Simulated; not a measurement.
# Thickness series of a ZrN/ZnO/HfB2 junction, part 3 of 6

Aim: the conductance of ZrN/ZnO/HfB2 junctions as the barrier thickens. The lower electrode is ZrN rock salt(111), the upper one HfB2 AlB2(0001); the barrier is ZnO wurtzite(0001) (whole bilayers). In the first transport cell, after relaxation, the nearest pair of electrode and barrier is Zr–O at 2.08 Å, along the normal, at the lower face and B–Zn at 2.78 Å, at a slant, at the upper one. All share a net of side 3.271 Å, which strains the lower electrode by +0.6 %, the upper one by +3.8 % and the barrier by -0.6 %, against typed lattice constants near PBE's. The first steps treat the bulk electrodes alone.

PBE DFT, plane waves, PAW files (the session's first sound run).

So far. Step 4 (Relaxing the interfaces): The largest force component on a free atom ends at 0.0089 eV/Å. At one or more of this run's solves the program warned of density in the dipole ramp over its bound, where dipole, forces and levels can be off.

## (5) Transmission over a wide range of energy

This step: PBE DFT, plane waves, PAW files; ballistic transmission by layer matching between semi-infinite leads.

System of this step: ZrN/ZnO/HfB2. The cell holds 46 atoms: 8 Zr, 7 N, 4 O, 4 Zn, 16 B and 7 Hf. Its edges and angles: a = 3.271 Å, b = 3.271 Å, c = 69.082 Å, α = 90.0°, β = 90.0°, γ = 120.0°. Regions: left electrode, 15 atoms (8 Zr and 7 N); barrier, 8 atoms (4 O and 4 Zn); right electrode, 23 atoms (16 B and 7 Hf). Vacuum lies along c.

The relaxed core is set between ideal electrode layers (this cell holds 8 atomic planes between the electrodes; where that differs from the relaxed slab, whole periods were copied in or cut out without a new relaxation), which the solver continues as semi-infinite leads. A wide energy window on a coarse mesh (12×12) shows where the Fermi level lies against the barrier's bands; the projected density of states shows how far the metals' states reach in.

Input file input.yaml:

```yaml
crystal:
  lattice:
    - [3.271, 0.0, 0.0]
    - [-1.6355, 2.8327690958, 0.0]
    - [0.0, 0.0, 69.0816250788]
  atoms:
    - { symbol: Zr, position: [0.33333333, 0.66666667, 0.1013294055] }
    - { symbol: "N", position: [0.66666667, 0.33333333, 0.1204242152] }
    - { symbol: Zr, position: [0.0, 0.0, 0.1395190249] }
    - { symbol: "N", position: [0.33333333, 0.66666667, 0.1586138347] }
    - { symbol: Zr, position: [0.66666667, 0.33333333, 0.1777086444] }
    - { symbol: "N", position: [0.0, 0.0, 0.1968034541] }
    - { symbol: Zr, position: [0.33333333, 0.66666667, 0.2158982638] }
    - { symbol: "N", position: [0.66666667, 0.33333333, 0.2349930735] }
    - { symbol: Zr, position: [0.0, 0.0, 0.2540878832] }
    - { symbol: "N", position: [0.33333333, 0.66666667, 0.273182693] }
    - { symbol: Zr, position: [0.66666667, 0.33333333, 0.2922775027] }
    - { symbol: "N", position: [0.0, 0.0, 0.3113723124] }
    - { symbol: Zr, position: [0.33333333, 0.66666667, 0.3304671221] }
    - { symbol: "N", position: [0.66666667, 0.33333333, 0.3495619318] }
    - { symbol: Zr, position: [0.0, 0.0, 0.3659248412] }
    - { symbol: O, position: [0.0, 0.0, 0.3960209765] }
    - { symbol: Zn, position: [0.33333333, 0.66666667, 0.4064576254] }
    - { symbol: O, position: [0.33333333, 0.66666667, 0.434496557] }
    - { symbol: Zn, position: [0.0, 0.0, 0.4452401741] }
    - { symbol: O, position: [0.0, 0.0, 0.4734166697] }
    - { symbol: Zn, position: [0.33333333, 0.66666667, 0.484039466] }
    - { symbol: O, position: [0.33333333, 0.66666667, 0.5122963068] }
    - { symbol: Zn, position: [0.0, 0.0, 0.5238455767] }
    - { symbol: B, position: [0.33333333, 0.66666667, 0.5536347028] }
    - { symbol: B, position: [0.66666667, 0.33333333, 0.5534043389] }
    - { symbol: Hf, position: [0.0, 0.0, 0.5774540487] }
    - { symbol: B, position: [0.33333333, 0.66666667, 0.6021630138] }
    - { symbol: B, position: [0.66666667, 0.33333333, 0.6021630138] }
    - { symbol: Hf, position: [0.0, 0.0, 0.6268719788] }
    - { symbol: B, position: [0.33333333, 0.66666667, 0.6515809439] }
    - { symbol: B, position: [0.66666667, 0.33333333, 0.6515809439] }
    - { symbol: Hf, position: [0.0, 0.0, 0.676289909] }
    - { symbol: B, position: [0.33333333, 0.66666667, 0.700998874] }
    - { symbol: B, position: [0.66666667, 0.33333333, 0.700998874] }
    - { symbol: Hf, position: [0.0, 0.0, 0.7257078391] }
    - { symbol: B, position: [0.33333333, 0.66666667, 0.7504168041] }
    - { symbol: B, position: [0.66666667, 0.33333333, 0.7504168041] }
    - { symbol: Hf, position: [0.0, 0.0, 0.7751257692] }
    - { symbol: B, position: [0.33333333, 0.66666667, 0.7998347343] }
    - { symbol: B, position: [0.66666667, 0.33333333, 0.7998347343] }
    - { symbol: Hf, position: [0.0, 0.0, 0.8245436993] }
    - { symbol: B, position: [0.33333333, 0.66666667, 0.8492526644] }
    - { symbol: B, position: [0.66666667, 0.33333333, 0.8492526644] }
    - { symbol: Hf, position: [0.0, 0.0, 0.8739616294] }
    - { symbol: B, position: [0.33333333, 0.66666667, 0.8986705945] }
    - { symbol: B, position: [0.66666667, 0.33333333, 0.8986705945] }
kpoints:
  mp_grid: { grid: [12, 12, 1] }
scf:
  occupations: { method: fermi_dirac, width: 0.1 }
  max_iter: 150
hamiltonian:
  xc: pbe
output:
  transmission:
    kmesh: [12, 12]
    e_range: [-2, 3]
    de: 0.1
    leads: [[6, 8], [34, 37]]
  dos: { projected: true, e_range: [-6, 5], de: 0.05 }
  write_potential: true
  write_density: true
  volumetric_format: npy
  elf: true
```

On the command line:

```console
$ dft run input.yaml --threads 4 --pin off --max-ram 10240MiB --backend cpu --events-out ev --progress --plain --runs-dir out
```

Numbers of over 12 decimals in the logs are rounded to 6 here.

What it wrote:

```text
[...]
Crystal: 46 atoms, lattice volume = 640.109 Å³
Basis set: ecut = 420 eV, 12735 PW (Γ)
Bands: 263, of which v1, the nominal top of the filled ones, is band 217 counted from 1 (216 counted from 0)
Symmetry: 6 space group operations
[...]
k-points: 19 of 144 (time reversal used)
[...]
SCF iter   1: F=—  HF=-164291.240087 eV  |F-HF|=—  |Δ(HF+E_count)|=         —  Δρ=9.85e-3  dr2=7.44e1  ethr=1.77e-3  ⟨swp⟩=8.3  Hψ=22713  notcnv=0  defer=73
[...]
SCF iter  12: F=-164290.716604 eV  HF=-164290.716604 eV  |F-HF|=5.71e-8  |Δ(HF+E_count)|=   1.14e-8  Δρ=1.59e-6  dr2=7.35e-8  ethr=2.31e-11  ⟨swp⟩=20.9  Hψ=22115  notcnv=0
SCF 1 converged in 12 iterations: F = -164290.716604 eV  dr2 = 7.35e-8
[...]
transmission: 110 of 1083 steps passed
transmission: 220 of 1083 steps passed
[...]
transmission: 1083 of 1083 steps passed
WARN: The output density's exchange-correlation potential varies sharply where the density is thin. Do not read a vacuum level from v_tot or v_xc, or from such a field of the output density. On a cell that repeats whose density bears no net charge and no dipole along the vacuum's axis use v_es (v_loc + v_h of the components); under efield.dipole_correction with no amplitude use v_es + v_field, which holds any externa [...]
SCF converged after 12 iterations
Free energy (F): -164290.716604 eV
[...]
Internal energy: -164290.333010 eV  (E = F + TS)
E sigma→0 (E₀):  -164290.524807 eV
Entropy (-TS):   -0.383594 eV (-8.339 meV/atom)
Fermi energy:    12.372462 eV
[...]
--- Band table (eV; the first three rows and the last of 19) ---
  k-point 0: bands = [... 213 lower, 12.2412, 12.2563, 12.2963, 12.2963, 12.3804, 12.5505, 12.6058, 12.6058, ... 42 higher]
  k-point 1: bands = [... 213 lower, 12.2359, 12.3813, 12.4013, 12.4996, 12.5436, 12.6163, 12.6445, 12.8276, ... 42 higher]
  k-point 2: bands = [... 213 lower, 11.8060, 12.0119, 12.4526, 12.4792, 12.6264, 12.7219, 12.8428, 12.8681, ... 42 higher]
  k-point 18: bands = [... 213 lower, 12.3265, 12.5133, 12.7431, 12.7431, 12.8813, 12.9685, 13.0485, 13.1715, ... 42 higher]
--- Transmission ---
  basis      : 85 plane waves across, 57 finite elements along
  points     : 19, standing for a mesh of 12 x 12
  energies   : 51 from -2.000000 to 3.000000 eV about the Fermi level, 0.100000 eV apart; the leads are filled to 0.000000 eV, and channels, transmission and decay are at 0.000000 eV
  crystal 0  : Zr1N1, at the sites [6, 8], period 2.6382 Å, over 18.47 Å; its Hamiltonian steps by up to 31.0 meV: too much for a lead, lay more layers or, if its atoms are ordered, name the step of that order
    offset         : up to 0.0000 Å between an atom of the period and one for which it stands
    channels       : 1.375000e0 a spin
    conductance    : none, the energies end too early or step too widely for 300 K: set another output.transmission.e_range or a lower de, or, where they end at an eighth of basis.ecutwfc, a higher one
    slowest decay  : 0.2934 /Å at (0.3333, 0.3333)
  crystal 1  : Hf1B2, at the sites [34, 37], period 3.4139 Å, over 23.90 Å; its Hamiltonian steps by up to 69.2 meV: too much for a lead, lay more layers or, if its atoms are ordered, name the step of that order
[...]
channels       : 2.708333e-1 a spin
[...]
slowest decay  : 0.0320 /Å at (0.3333, 0.1667)
  junction   : crystal 0 to crystal 1, 17.40 to 48.58 Å
    transmission   : 2.985017e-2 a spin
[...]
```

The job ended after 4.8 min (4 threads of Arm Neoverse V2, shared host; peak memory 5.7 GiB; 19 min of CPU time).

The column dr2 measures how far the density is from self-consistency, as an energy; F and HF (Harris–Foulkes) agree once it is small.

Numbers from this step:

```
free energy                                         : -164290.7166 eV
Fermi energy                                        : 12.37 eV
level to which the leads are filled                 : 0 eV from the Fermi level
transmission at the Fermi level (a spin, zone mean) : 0.02985
channels of the lower lead                          : 1.375
channels of the upper lead                          : 0.2708
potential step in the lower lead                    : 31 meV
potential step in the upper lead                    : 69.2 meV
```

One spin. Table of transmission, zone mean by energy, zero at the Fermi level:

energy (eV), transmission, zone mean and a bar:
```
    -2.00      0.001 
    -1.80      0.000 
    -1.50      0.001 
    -1.30      0.000 
    -1.00      0.000 
    -0.80      0.000 
    -0.60      0.005 #
    -0.30      0.003 #
    -0.10      0.010 ###
     0.00      0.030 ########
     0.10      0.036 ##########
     0.40      0.004 #
     0.60      0.024 #######
     0.90      0.026 #######
     1.10      0.029 ########
     1.20      0.082 ######################
     1.30      0.040 ###########
     1.60      0.056 ###############
     1.80      0.087 #######################
     1.90      0.112 ##############################
     2.00      0.103 ############################
     2.30      0.082 ######################
     2.50      0.053 ##############
     2.80      0.040 ###########
     3.00      0.098 ##########################
```

One spin. Open channels, zone mean against energy, zero at the Fermi level:

| energy (eV) | lower lead | upper lead |
| --- | --- | --- |
| -2.00 | 0.396 | 0.812 |
| -1.90 | 0.396 | 0.812 |
| -1.70 | 0.438 | 0.729 |
| -1.60 | 0.521 | 0.854 |
| -1.50 | 0.646 | 0.854 |
| -1.30 | 0.729 | 0.688 |
| -1.20 | 0.729 | 0.715 |
| -1.10 | 0.729 | 0.632 |
| -0.90 | 0.812 | 0.632 |
| -0.80 | 0.896 | 0.632 |
| -0.60 | 1.02 | 0.215 |
| -0.50 | 1.10 | 0.215 |
| -0.40 | 1.20 | 0.257 |
| -0.20 | 1.33 | 0.271 |
| -0.10 | 1.33 | 0.271 |
| 0.00 | 1.38 | 0.271 |
| 0.20 | 1.46 | 0.354 |
| 0.30 | 1.42 | 0.521 |
| 0.40 | 1.54 | 0.521 |
| 0.60 | 1.71 | 0.771 |
| 0.70 | 1.62 | 0.896 |
| 0.80 | 1.71 | 0.771 |
| 1.00 | 1.71 | 0.951 |
| 1.10 | 1.79 | 1.03 |
| 1.20 | 1.71 | 1.16 |
| 1.40 | 1.92 | 1.49 |
| 1.50 | 1.79 | 1.41 |
| 1.60 | 1.81 | 1.70 |
| 1.80 | 1.89 | 1.73 |
| 1.90 | 1.97 | 1.73 |
| 2.10 | 2.35 | 1.94 |
| 2.20 | 2.43 | 1.77 |
| 2.30 | 2.39 | 1.75 |
| 2.50 | 2.68 | 1.83 |
| 2.60 | 2.68 | 1.79 |
| 2.70 | 2.76 | 1.81 |
| 2.90 | 3.29 | 1.91 |
| 3.00 | 3.31 | 1.83 |

Transmission over k1 and k2. At 0.0000 eV from the Fermi level; zeros and values more than six decades under the largest are shown at that floor.

log10 of the mean of each cell; the least values stand at a floor. Values, 12 rows by 12 columns:
```
-6.0 -6.0 -6.0 -6.0 -6.0 -6.0 -6.0 -6.0 -5.0 -6.0 -6.0 -5.0
-6.0 -6.0 -6.0 -6.0 -4.1 -6.0 -6.0 -6.0 -6.0 -6.0 -6.0 -6.0
-6.0 -6.0 -6.0 -6.0 -6.0 -6.0 -6.0 -6.0 -6.0 -6.0 -6.0 -6.0
-6.0 -6.0 -4.1 -6.0 -6.0 -1.4 -6.0 -6.0 -4.1 -6.0 -6.0 -5.0
-6.0 -6.0 -6.0 -6.0 -1.4 -0.3 -0.3 -1.4 -6.0 -6.0 -6.0 -6.0
-6.0 -6.0 -6.0 -6.0 -6.0 -0.3  0.0 -0.3 -6.0 -6.0 -6.0 -6.0
-6.0 -6.0 -6.0 -6.0 -6.0 -1.4 -0.3 -0.3 -1.4 -6.0 -6.0 -6.0
-6.0 -5.0 -6.0 -6.0 -4.1 -6.0 -6.0 -1.4 -6.0 -6.0 -4.1 -6.0
-6.0 -6.0 -6.0 -6.0 -6.0 -6.0 -6.0 -6.0 -6.0 -6.0 -6.0 -6.0
-6.0 -6.0 -6.0 -6.0 -6.0 -6.0 -6.0 -6.0 -4.1 -6.0 -6.0 -6.0
-6.0 -5.0 -6.0 -6.0 -5.0 -6.0 -6.0 -6.0 -6.0 -6.0 -6.0 -6.0
-6.0 -6.0 -6.0 -6.0 -6.0 -6.0 -6.0 -6.0 -6.0 -6.0 -6.0 -6.0
```
Columns: k1 (b1) from -0.5 to 0.417; rows upwards: k2 (b2) from -0.5 to 0.417.

Open channels of the lower lead over k1 and k2. At 0.0000 eV from the Fermi level.

Ten even steps from '_' (0.00) to '@' (3.00):
```
------****--------------
--------**----------__--
****----****----****----
--******--**--******----
------****@@@@****------
----------@@@@@@--------
--------****@@@@****----
------******--**--******
**----****----****----**
----__----------**------
----------------****----
------**----------**----
```
Columns: k1 (b1) from -0.5 to 0.417; rows upwards: k2 (b2) from -0.5 to 0.417.

Open channels of the upper lead over k1 and k2. At 0.0000 eV from the Fermi level.

Values, 12 rows by 12 columns:
```
0.00 0.00 0.00 0.00 0.00 0.00 0.00 0.00 1.00 0.00 0.00 1.00
0.00 0.00 0.00 0.00 2.00 0.00 0.00 0.00 0.00 0.00 0.00 0.00
0.00 0.00 0.00 0.00 0.00 0.00 0.00 0.00 0.00 0.00 0.00 0.00
0.00 0.00 2.00 0.00 0.00 2.00 0.00 0.00 2.00 0.00 0.00 1.00
0.00 0.00 0.00 0.00 2.00 1.00 1.00 2.00 0.00 0.00 0.00 0.00
0.00 0.00 0.00 0.00 0.00 1.00 3.00 1.00 0.00 0.00 0.00 0.00
0.00 0.00 0.00 0.00 0.00 2.00 1.00 1.00 2.00 0.00 0.00 0.00
0.00 1.00 0.00 0.00 2.00 0.00 0.00 2.00 0.00 0.00 2.00 0.00
0.00 0.00 0.00 0.00 0.00 0.00 0.00 0.00 0.00 0.00 0.00 0.00
0.00 0.00 0.00 0.00 0.00 0.00 0.00 0.00 2.00 0.00 0.00 0.00
0.00 1.00 0.00 0.00 1.00 0.00 0.00 0.00 0.00 0.00 0.00 0.00
0.00 0.00 0.00 0.00 0.00 0.00 0.00 0.00 0.00 0.00 0.00 0.00
```
Columns: k1 (b1) from -0.5 to 0.417; rows upwards: k2 (b2) from -0.5 to 0.417.

Projected DOS an atom over height of the atomic layer and energy from the Fermi level. Layers: Zr N Zr N Zr N Zr N Zr N Zr N Zr N Zr O Zn O Zn O Zn O Zn B2 Hf B2 Hf B2 Hf B2 Hf B2 Hf B2 Hf B2 Hf B2; projections on atoms miss part of the total, and the computed bands can run out at the top of the range; a column is the mean of 3 neighbouring layers, the last of those left over.

Ten even steps from '0' (0.01 states/eV) to '9' (2.97 states/eV), each cell a mean:
```
1111200011110
2131200011211
2232200121211
4242300011111
4242300011111
3121200011111
2121200011111
2111100010100
1111100000000
2110200000000
2010100000002
2000100010001
1000100000101
0000000210101
0000002210112
0000013221111
0000022222221
0211031111111
2223131111110
4546322111110
3434423101110
1111219900001
```
Columns: height of the atomic layer (Å) from 8.32 to 61.2 (not evenly spaced); rows upwards: energy from the Fermi level (eV) from -6 to 5.

Electrostatic potential energy in the ca plane at fractional y = 0.667, with atoms of Zr and N and Zn and O and B within 0.2 Å of it. With pseudopotentials it is smooth inside the atoms' cores, unlike the true potential.

Values in eV, 5 rows by 16 columns, each cell a mean:
```
 17  17  17  17  17  16  12  11  10  -2   5   7  -2   9  11  11
 17  17  17  17  17  15   6   4  11   4   8   9   3  10   5   4
 17  17  17  17  16  12 -23 -33   9  11  -3 -10  11  10 -26 -30
 17  17  17  17  16  11 -31 -42   8  12 -12 -21  12  10 -34 -39
 17  17  17  17  16  14  -2  -8  10   7   7   7   7  11  -5  -7
```
Columns run along c (16.0 Å, from fractional 0.00 to 0.23 of the cell; values clipped at the 3rd and 97th percentile), rows up along a (3.3 Å). Atoms in or near the plane, at fractional coordinates: Zr at (0.10, 0.33), N at (0.16, 0.33), Zr at (0.22, 0.33).

Valence density in the ca plane at fractional y = 0.667, with atoms of Zr and N and Zn and O and B within 0.2 Å of it. It is the smooth field of the valence electrons, not physical close to the nuclei.

Ten steps, logarithmic in the rise over the least value, from '0' (0 e/Å³) to '9' (26 e/Å³), each cell a mean:
```
12211211101122222100111100000111000111000000
12221211001122222100111100000011000111000000
11111111221111111100011110001111000011110001
11000013454211110000013432124421000013431124
21000024555310000000026984246642000037973246
21000025555310000000026984246642000137973256
21000013554210000000013542124431000024542134
11111111222111111000011110011111000011110011
```
Columns run along c (16.0 Å, from fractional 0.29 to 0.52 of the cell), rows up along a (3.3 Å). Atoms in or near the plane, at fractional coordinates: Zr at (0.33, 0.33), Zn at (0.41, 0.33), O at (0.43, 0.33), Zn at (0.48, 0.33), O at (0.51, 0.33).

ELF in the ca plane at fractional y = 0.667, with atoms of Zr and N and Zn and O and B within 0.2 Å of it. It is the smooth field of the valence electrons, not physical close to the nuclei.

Ten even steps from '0' (0.00) to '9' (0.80), each cell a mean:
```
12212432476311367424420256521001111111366421
11212432477411367424420256531000111211366521
25642222453233235322210133211113432111233211
79985211222689722322322111111148997310111111
97598422214965961346664211000159789610011000
96499522215954961356764221000159679610011000
89996212222799831233332111101148998410111101
36752112453244224322211132211124653111232211
```
Columns run along c (16.0 Å, from fractional 0.27 to 0.50 of the cell), rows up along a (3.3 Å). Atoms in or near the plane, at fractional coordinates: N at (0.27, 0.33), Zr at (0.33, 0.33), Zn at (0.41, 0.33), O at (0.43, 0.33), Zn at (0.48, 0.33).

At the Fermi level the transmission is 0.030, as a zone mean for one spin on this coarse mesh. At the Fermi level the layers of this cell's barrier hold from 0.021 to 0.16 states an eV and atom. In the worse lead the potential repeats within 69 meV, which the program flags as too much for a lead, so G carries that doubt.

[end of part 3 of 6]

[Logs are printed without paths, hosts, clocks, repeated set-up lines and the standing remarks that a program may print on its own settings, such as how far it seeks lower states.]

[Hosts, paths, dates, database ids (printed as entryN), source tags and the programs' standing remarks are cut or masked in the printed files.]
